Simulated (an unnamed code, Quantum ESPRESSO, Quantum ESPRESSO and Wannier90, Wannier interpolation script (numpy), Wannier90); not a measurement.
# Berry curvature and Hall response of 2H MoCl2 monolayer

Aim: the intrinsic anomalous Hall and Nernst conductivities of 2H MoCl2 monolayer, and how far they are converged.

Program: Quantum ESPRESSO and Wannier90. Level of theory: PBE, plane waves, spinors with spin–orbit coupling; Wannier interpolation. Results are calculated unless marked as measured.

Report form: the programs' logs are mostly left out.

### 1. The structure

The cell holds 3 atoms: 1 Mo and 2 Cl. Its edges and angles: a = 3.261 Å, b = 3.261 Å, c = 16.320 Å, α = 90.0°, β = 90.0°, γ = 120.0°. own sheet built from covalent radii, 13 A of vacuum; start for a relaxation. Vacuum lies along c.

 

### 2. Coarse relaxation

The built sheet is only a guess, so atoms and in-plane cell are relaxed first, cheaply: no spin–orbit coupling and a coarse mesh. The height of the cell is held.

The input, input.yaml:

```yaml
crystal:
  lattice:
    - [3.26144, 0.0, 0.0]
    - [-1.63072, 2.82449, 0.0]
    - [0.0, 0.0, 16.32]
  atoms:
    - { symbol: Mo, position: [0.0, 0.0, 0.5], spin: 2.0 }
    - { symbol: Cl, position: [0.33333333, 0.66666667, 0.60158297] }
    - { symbol: Cl, position: [0.33333333, 0.66666667, 0.39841703] }
magnetization:
  spin_polarized: true
kpoints:
  mp_grid: { grid: [6, 6, 1] }
scf:
  occupations: { method: fermi_dirac, width: 0.05 }
  max_iter: 100
hamiltonian:
  xc: pbe
relax:
  adjacent_minimum: "off"
  f_tol: 0.05
  max_steps: 40
  cell: { fix: [c, alpha, beta] }
```

Started as:

```console
> dft run input.yaml --threads 4 --pin off --max-ram 10240MiB --backend cpu --events-out ev --progress --plain --runs-dir out
```

Elapsed: 8.3 s, on 4 threads of Arm Neoverse V1, shared host; peak memory 0.42 GiB; 29 s of CPU time.

Relaxation path:

```csv
step,energy less that of the first step (eV),largest force component (eV/Å),pressure (GPa),volume (Å³)
1,0.0000,0.6058,0.24,150.34
2,-0.0829,0.1436,-0.27,138.87
3,-0.0864,0.0354,0.03,139.70
4,-0.0860,0.0744,0.06,141.74
5,-0.0872,0.0000,0.02,140.65
6*,-0.0869,0.0001,0.02,140.65
```

Relaxation steps marked * repeat the geometry before them on a plane-wave basis chosen anew for their cell, so energy and pressure can jump there. Relaxation step 4 was tried and not accepted.

The run keeps the 12 symmetry operations that it works with, so distortions that break them were not tested.

```csv
cell as run,before,after,change
a (Å),3.261,3.155,-3.3 %
b (Å),3.261,3.155,-3.3 %
```

The atoms that moved most (Å, along periodic axes as changes of fractional coordinates times the final cell, across vacuum about the mean position):

```csv
atom,dx,dy,dz,length
Cl2,0.000,0.000,0.109,0.109
Cl3,0.000,0.000,-0.109,0.109
```

Final coordinates:

```xyz
3
Lattice="3.1546 0.0000 0.0000 -1.5773 2.7320 0.0000 0.0000 0.0000 16.3200" Properties=species:S:1:pos:R:3
Mo    0.0000    0.0000    8.1600
Cl    0.0000    1.8213    9.9265
Cl    0.0000    1.8213    6.3935
```

### 3. Relaxation

A finer mesh and a tighter force limit carry the relaxation on; a new start also renews the basis for the changed cell.

input.yaml, the sections that differ from step 2:

```yaml
crystal:
  lattice:
    - [3.1546225185, 0.0, 0.0]
    - [-1.5773112592, 2.7319832404, 0.0]
    - [0.0, 0.0, 16.32]
  atoms:
    - { symbol: Mo, position: [0.0, 0.0, 0.5], spin: 2.0 }
    - { symbol: Cl, position: [0.3333333333, 0.6666666667, 0.6082419253] }
    - { symbol: Cl, position: [0.3333333333, 0.6666666667, 0.3917580747] }
kpoints:
  mp_grid: { grid: [9, 9, 1] }
relax:
  adjacent_minimum: "off"
  f_tol: 0.01
  max_steps: 60
  cell: { fix: [c, alpha, beta] }
# magnetization, scf, hamiltonian: as in step 2
```

Run time: 6.4 s. Hardware: 4 threads; peak memory 0.44 GiB; 22 s of CPU time.

The steps of the relaxation:

```csv
step,energy less that of the first step (eV),largest force component (eV/Å),pressure (GPa),volume (Å³)
1,0.0000,0.0200,-0.12,140.65
2,-0.0013,0.0018,0.01,139.15
3*,-0.0013,0.0018,0.01,139.15
```

Relaxation steps marked * repeat the geometry before them on a plane-wave basis chosen anew for their cell, so energy and pressure can jump there.

The run keeps the 12 symmetry operations that it works with, so distortions that break them were not tested.

```csv
cell as run,before,after,change
a (Å),3.155,3.138,-0.5 %
b (Å),3.155,3.138,-0.5 %
```

The atoms that moved most (Å, along periodic axes as changes of fractional coordinates times the final cell, across vacuum about the mean position):

```csv
atom,dx,dy,dz,length
Cl3,0.000,0.000,-0.011,0.011
Cl2,0.000,0.000,0.011,0.011
```

Final coordinates:

```cif
data_structure
_symmetry_space_group_name_H-M 'P 1'
_symmetry_Int_Tables_number 1
_cell_length_a 3.1377
_cell_length_b 3.1377
_cell_length_c 16.3200
_cell_angle_alpha 90.000
_cell_angle_beta 90.000
_cell_angle_gamma 120.000
_cell_volume 139.15
loop_
_atom_site_label
_atom_site_type_symbol
_atom_site_fract_x
_atom_site_fract_y
_atom_site_fract_z
_atom_site_occupancy
Mo1 Mo 0.00000 0.00000 0.50000 1
Cl2 Cl 0.33333 0.66667 0.60889 1
Cl3 Cl 0.33333 0.66667 0.39111 1
```

The net moment goes from 0.79 to 0.54 μB between the two meshes, so the state isn't converged in the mesh.

The relaxations use PAW potentials, the runs below norm-conserving ones.

### 4. The state with spin–orbit coupling

Without spin–orbit coupling the anomalous Hall conductivity of a collinear magnet vanishes, so the run uses two-component states. It also sets the energy scale for the windows of the Wannier step. With the coupling on, the direction of the moments lowers the symmetry and decides which components may be finite.

Starting order: parallel moments, majority spin along (0.00, 0.00, 1.00).

The input, scf.in:

```
&control
  calculation = 'scf', prefix = 'w', outdir = './tmp', pseudo_dir = './pseudo'
/
&system
  ibrav = 0, nat = 3, ntyp = 2
  ecutwfc = 54
  occupations = 'smearing', smearing = 'fd', degauss = 0.003675
  nbnd = 39
  noncolin = .true., lspinorb = .true.
  starting_magnetization(1) = 0.214, angle1(1) = 0.0000, angle2(1) = 0.0000
/
&electrons
  conv_thr = 1e-09, mixing_beta = 0.4, mixing_mode = 'plain', electron_maxstep = 100
/
CELL_PARAMETERS angstrom
 3.13768694 -0.00000000 0.00000000
 -1.56884347 2.71731660 0.00000000
 0.00000000 0.00000000 16.32000000
ATOMIC_SPECIES
 Mo 1.0 Mo.upf
 Cl 1.0 Cl.upf
ATOMIC_POSITIONS crystal
 Mo 0.00000000 -0.00000000 0.50000000
 Cl 0.33333333 0.66666667 0.60889304
 Cl 0.33333333 0.66666667 0.39110696
K_POINTS automatic
 6 6 1 0 0 0
```

Started as:

```console
> OMP_NUM_THREADS=1 mpirun -n 4 pw.x -nk 4 -in scf.in > scf.out
```

Numbers from this step:

| Item | Value |
| --- | --- |
| Fermi energy | 2.216 eV |
| magnetization | 0, 0, 0.65 μB |
| absolute magnetization | 0.66 μB |

Spin moment in the sphere by atom:

```csv
atom,x (μB),y (μB),z (μB),size
Mo1,0.000,0.000,0.459,0.459
Cl2,0.000,0.000,0.027,0.027
Cl3,0.000,0.000,0.027,0.027
```

The largest moment ends at 0.46 μB, far under the largest typed one.

### 5. States along a path

A path that lies mostly off the mesh serves as the test of the interpolation.

The input, bands.in:

```
&control
  calculation = 'bands', prefix = 'w', outdir = './tmp', pseudo_dir = './pseudo', verbosity = 'low'
/
&system
  ibrav = 0, nat = 3, ntyp = 2
  ecutwfc = 54
  occupations = 'smearing', smearing = 'fd', degauss = 0.003675
  nbnd = 39
  noncolin = .true., lspinorb = .true.
  starting_magnetization(1) = 0.214, angle1(1) = 0.0000, angle2(1) = 0.0000
/
&electrons
  conv_thr = 1e-09, mixing_beta = 0.4, mixing_mode = 'plain', electron_maxstep = 100, diago_full_acc = .true.
/
CELL_PARAMETERS angstrom
 3.13768694 -0.00000000 0.00000000
 -1.56884347 2.71731660 0.00000000
 0.00000000 0.00000000 16.32000000
ATOMIC_SPECIES
 Mo 1.0 Mo.upf
 Cl 1.0 Cl.upf
ATOMIC_POSITIONS crystal
 Mo 0.00000000 -0.00000000 0.50000000
 Cl 0.33333333 0.66666667 0.60889304
 Cl 0.33333333 0.66666667 0.39110696
K_POINTS crystal_b
4
 0.00000000 0.00000000 0.00000000 10
 0.50000000 0.00000000 0.00000000 10
 0.33333333 0.33333333 0.00000000 10
 0.00000000 0.00000000 0.00000000 10
```

Started as:

```console
> OMP_NUM_THREADS=1 mpirun -n 4 pw.x -nk 4 -in bands.in > bands.out
```

### 6. Non-self-consistent run

This interface needs every point of a uniform mesh, without symmetry, and many empty states for the outer window.

The input, nscf.in:

```
&control
  calculation = 'nscf', prefix = 'w', outdir = './tmp', pseudo_dir = './pseudo', verbosity = 'low'
/
&system
  ibrav = 0, nat = 3, ntyp = 2
  ecutwfc = 54
  occupations = 'smearing', smearing = 'fd', degauss = 0.003675
  nbnd = 102
  noncolin = .true., lspinorb = .true.
  starting_magnetization(1) = 0.214, angle1(1) = 0.0000, angle2(1) = 0.0000
  nosym = .true., noinv = .true.
/
&electrons
  conv_thr = 1e-09, mixing_beta = 0.4, mixing_mode = 'plain', electron_maxstep = 100, diago_full_acc = .true.
/
CELL_PARAMETERS angstrom
 3.13768694 -0.00000000 0.00000000
 -1.56884347 2.71731660 0.00000000
 0.00000000 0.00000000 16.32000000
ATOMIC_SPECIES
 Mo 1.0 Mo.upf
 Cl 1.0 Cl.upf
ATOMIC_POSITIONS crystal
 Mo 0.00000000 -0.00000000 0.50000000
 Cl 0.33333333 0.66666667 0.60889304
 Cl 0.33333333 0.66666667 0.39110696
K_POINTS crystal
25
 0.0000000000 0.0000000000 0.0000000000 0.04000000
 0.0000000000 0.2000000000 0.0000000000 0.04000000
 0.0000000000 0.4000000000 0.0000000000 0.04000000
 ... (the rest of the uniform mesh)
```

Started as:

```console
> OMP_NUM_THREADS=1 mpirun -n 4 pw.x -nk 4 -in nscf.in > nscf.out
```

### 7. The interface to Wannier90

Overlaps between neighbouring points give spreads and the position operator; the spin matrices serve the spin current.

The input, pw2wan.in:

```
&inputpp
  outdir = './tmp', prefix = 'w', seedname = 'w'
  write_mmn = .true., write_amn = .true., write_spn = .true., spn_formatted = .true.
/
```

Started as:

```console
> OMP_NUM_THREADS=1 mpirun -n 4 pw2wannier90.x -in pw2wan.in > pw2wannier90.out
```

### 8. Wannier90

The subspace is chosen for smoothness across the zone with the frozen states kept; with no localisation steps the functions are the projections of the trial orbitals on that subspace.

The input, w.win:

```
num_wann = 28
num_bands = 94
exclude_bands = 1-8
dis_win_max = 23.3
dis_froz_max = 4.73
dis_num_iter = 40
dis_conv_tol = 1e-7
dis_mix_ratio = 0.8
num_iter = 0
conv_tol = 1e-6
conv_window = 4
num_print_cycles = 50
guiding_centres = true
spinors = true
spn_formatted = true
write_u_matrices = true
begin projections
f=0.000000,-0.000000,0.500000:s;d
f=0.333333,0.666667,0.608893:s;p
f=0.333333,0.666667,0.391107:s;p
end projections
begin unit_cell_cart
ang
 3.13768694 -0.00000000 0.00000000
 -1.56884347 2.71731660 0.00000000
 0.00000000 0.00000000 16.32000000
end unit_cell_cart
begin atoms_frac
Mo 0.00000000 -0.00000000 0.50000000
Cl 0.33333333 0.66666667 0.60889304
Cl 0.33333333 0.66666667 0.39110696
end atoms_frac
mp_grid = 5 5 1
begin kpoints
 0.0000000000 0.0000000000 0.0000000000
 0.0000000000 0.2000000000 0.0000000000
 0.0000000000 0.4000000000 0.0000000000
 ... (the rest of the uniform mesh)
end kpoints
```

Started as:

```console
> OMP_NUM_THREADS=1 mpirun -n 4 wannier90.x w > wannier90.out
```

Wannier90's subspace iteration was stopped at its cap, which is common practice; the check of the interpolation is the first test of the model.

Numbers from this step:

* gauge-invariant spread: 29.41 Å²
* diagonal spread: 0.2707 Å²
* off-diagonal spread: 7.826 Å²
* total spread: 37.51 Å²

### 9. Check of the interpolation

Before any sum the model is held against the path.

The input, w.win:

```
(the same file with)
geninterp = true
```

Started as:

```console
> OMP_NUM_THREADS=1 postw90.x w > geninterp.out
```

Wannier model against the run's bands. The electronic bands at the labelled points (eV, zero at the Fermi level; # counts the bands kept):

```csv
point,#11,#12,#13,#14,#15,#16,#17,#18
Γ,-3.00,-2.63,-0.73,-0.64,-0.50,-0.39,-0.11,0.00
halfway,-2.96,-2.62,-0.83,-0.52,-0.10,0.09,0.22,0.43
M,-2.82,-2.53,0.38,0.51,0.68,0.81,0.86,0.91
halfway,-2.33,-2.13,0.15,0.19,0.51,0.60,0.76,1.10
K,-1.65,-1.43,-0.14,0.13,0.21,0.50,0.65,0.90
halfway,-2.69,-2.40,-1.15,-0.78,0.16,0.41,0.46,0.56
Γ,-3.00,-2.63,-0.73,-0.64,-0.50,-0.39,-0.11,0.00
```

The same for DFT:

```csv
point,#11,#12,#13,#14,#15,#16,#17,#18
Γ,-3.00,-2.63,-0.73,-0.64,-0.50,-0.39,-0.11,0.00
M,-2.98,-2.71,0.48,0.51,0.71,0.81,0.95,1.00
K,-1.69,-1.54,-0.16,0.00,0.19,0.45,0.54,0.88
Γ,-3.00,-2.63,-0.73,-0.64,-0.50,-0.39,-0.11,0.00
```

This step gave:

* miss along the path near the Fermi energy, r.m.s.: 0.0355 eV
* miss along the path near the Fermi energy, largest: 0.128 eV

### 10. Hall conductivity by postw90

postw90 sums the same curvature point by point at zero temperature, here on a coarse mesh as a check of size and sign.

The input, w.win:

```
(the same file with)
berry = true
berry_task = ahc
berry_kmesh = 60 60 1
fermi_energy_min = 1.2156
fermi_energy_max = 3.2156
fermi_energy_step = 0.1
```

Started as:

```console
> OMP_NUM_THREADS=1 mpirun -n 4 postw90.x w > ahc.out
```

T = 0 K, mesh [60, 60, 1]. Anomalous Hall conductivity, xy against shift of the Fermi energy, zero at the Fermi energy typed for the model:

```csv
shift of the Fermi energy (eV),"anomalous Hall conductivity, xy (e²/h)"
-1.000,0.145
-0.900,0.236
-0.800,0.448
-0.700,0.681
-0.600,-0.264
-0.500,-0.773
-0.400,-0.382
-0.300,-0.074
-0.200,0.018
-0.100,0.443
0.000,-0.338
0.100,-0.042
0.200,-0.158
0.300,0.762
0.400,0.752
0.500,0.552
0.600,0.968
0.700,2.10
0.800,-0.479
0.900,-1.03
1.000,-0.809
```

The scan is centred on the Fermi energy typed for the model. At zero temperature and on this coarse mesh it is a rough check: at zero shift it gives -0.338 against -0.011 from the script's dense sum, whose Fermi energy is moved by +23 meV.

### 11. Berry-phase sums

Now the model is summed over the zone. Several meshes show the convergence; the finer ones use the symmetry of the state to skip equivalent points.

A script takes Wannier90's subspace and gauge as they are, with no iterations of its own, and reads the exact spin matrices. Pairs of states closer than 0.02 eV are damped in the spin and orbital sums (the key broadening serves the optics alone). Meshes are rounded to multiples of the Wannier mesh, and the results are averaged over the point group, which imposes its zeros and equalities. The cell holds 16.3 Å along the normal, vacuum included. Logs give S/cm of that cell; tables and results give the sheet's conductance, and components with a current or field along the normal have no meaning. The axis is that of the majority spin, which the programs print as a positive magnetization.

The input, berry.in:

```
seed = w
model = wannier90
reduce_mesh = true
fermi_energy = 2.21562
temperature = 300
threads = 4
electrons = 20
moments = -0.000 -0.000 0.459  -0.000 0.000 0.027  0.000 -0.000 0.027
meshes = 60 60 1  130 130 1  195 195 1
outer_window = -16.43 23.3
frozen_window = -16.43 4.73
broadening = 0.2
plane = -0.5 -0.5 -0.0  1 0 0  0 1 0
plane_points = 61
node_window = 0.2
node_mesh = 14
```

Started as:

```console
> python berry.py berry.in
```

Elapsed: 9.9 s, on 4 threads; peak memory 0.19 GiB.

Counting electrons on the dense mesh moves the Fermi energy by +23 meV from the typed one; the mesh and smearing of the self-consistent run and the miss of the model all enter. All sums of the script use the moved value.

The model follows the run's bands within 1.5 eV of the Fermi energy to 36 meV r.m.s. and 128 meV at worst, inside the 50 and 400 meV that were set as limits.

On the meshes from coarse to fine the Hall conductance at 300 K reads -0.006, -0.004 and -0.011 e²/h. The value is small, and the last step changes it by about 0.006.

On the meshes from coarse to fine the spin Hall component z:xy at 300 K reads 0.773, 0.771 and 0.768 (hbar/e) e²/h. The last step changes it by under 1 %, so at the Fermi energy the sum has settled for this model.

(Continued in part 2 of 2.)

[Logs and program files are shortened in this print: banners, set-up blocks, solver, clock and traceback lines can be left out without a mark of their own.]

[Logs are printed without paths, hosts, clocks, repeated set-up lines and the standing remarks that a program may print on its own settings, such as how far it seeks lower states.]

[Hosts, paths, dates, database ids (printed as entryN), source tags and the programs' standing remarks are cut or masked in the printed files.]

[Where a cell is said to come from a database of computed structures, the database is the Materials Project.]

[Lattice constants of own cells that a recipe calls measured were typed without a cited source.]

[This study's Quantum ESPRESSO runs used version 7.5.]
